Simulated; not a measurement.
**What do other settings change for random alloy of the diamond Si-C (dilute carbon) line, x = 0.0469 (64 atoms)?**

The cell holds 64 atoms: 61 Si and 3 C. Cell: a = 10.759 Å, b = 10.759 Å, c = 10.759 Å, α = 90.0°, β = 90.0°, γ = 90.0°. It derives from Si (diamond Si-C (dilute carbon)) and C, repeated 2×2×2. Diamond Si-C (dilute carbon): 64 atoms, 3 of 64 Si sites given to C at random, cell and internal coordinates interpolated linearly between the end members (Vegard's rule); not relaxed, displaced by a Gaussian of 0.02 Å. Lattice constants are starting values near those of PBE.

Geometry: as built.

Reference run: Kohn-Sham DFT, PBE, PAW (set soft_2), plane waves, cutoff 420 eV, Γ point, fermi-dirac smearing of 0.05 eV.

```
r.m.s. force component                           : 0.7147 eV/Å
pressure                                         : 2.152 GPa
gap (highest filled to lowest empty level) : 0.3776 eV
SCF cycles                                       : 7
time                                             : 9.6 s on 4 threads of AMD EPYC 7B13 (Zen 3), shared host
```

**Question.** The same geometry is run again with each of these changes. How far do the results move, and how long does each run take?
- functional HSE06
- functional r2SCAN (500 eV)
- functional LDA
- functional HSE06, support functions
- functional PBE0
- functional PBEsol
- functional B3LYP
- basis.xc_grid = 4 and crystal.symmetry.detect = false

Each row is set against the plane-wave reference (Kohn-Sham DFT, PBE, PAW (set soft_2), plane waves; r.m.s. force component 0.715 eV/Å). Times are for 4 threads of AMD EPYC 7B13 (Zen 3), shared host. The reference's time includes grids, which some other runs skip.

```
                                                  run  Δ force, r.m.s. (meV/Å)  share of r.m.s. force (%)  Δ pressure (GPa)  Δ gap (eV)  cycles     time  host memory (GiB)
                                            reference                        -                          -                 -           -       7    9.6 s                1.1
                                     functional HSE06                     55.4                       7.74             -1.71       0.607      19  1.9 min                2.6
                           functional r2SCAN (500 eV)                     21.8                       3.06             -1.33       0.159       8     27 s                2.9
                                       functional LDA                     20.7                       2.90             -3.72     -0.0868       7    9.1 s                1.0
                  functional HSE06, support functions                     55.3                       7.73             -1.72       0.607      11  6.6 min                6.7
                                      functional PBE0                     58.8                       8.23             -1.90        1.29      18  1.8 min                2.5
                                    functional PBEsol                     10.6                       1.49             -1.96      -0.104       7    7.8 s                1.1
                                     functional B3LYP                     35.9                       5.02             0.635        1.27      21  1.7 min                2.6
basis.xc_grid = 4 and crystal.symmetry.detect = false                    0.002                     3.0e-4                 0           0       7    9.3 s                1.8
```

Among the changes of functional, dispersion, potentials or spin set against this reference that can be judged, functional PBE0 moves the forces most, by 59 meV/Å r.m.s. (8.2 %). Left aside, for changing more than the model or being in doubt: functional HSE06, support functions (55 meV/Å). The setting basis.xc_grid = 4 and crystal.symmetry.detect = false changes forces by 0.002 meV/Å r.m.s. The gap changes by +0.61 eV with HSE06. 

[Logs are printed without paths, hosts, clocks, repeated set-up lines and the standing remarks that a program may print on its own settings, such as how far it seeks lower states.]

[Hosts, paths, dates, database ids (printed as entryN), source tags and the programs' standing remarks are cut or masked in the printed files.]
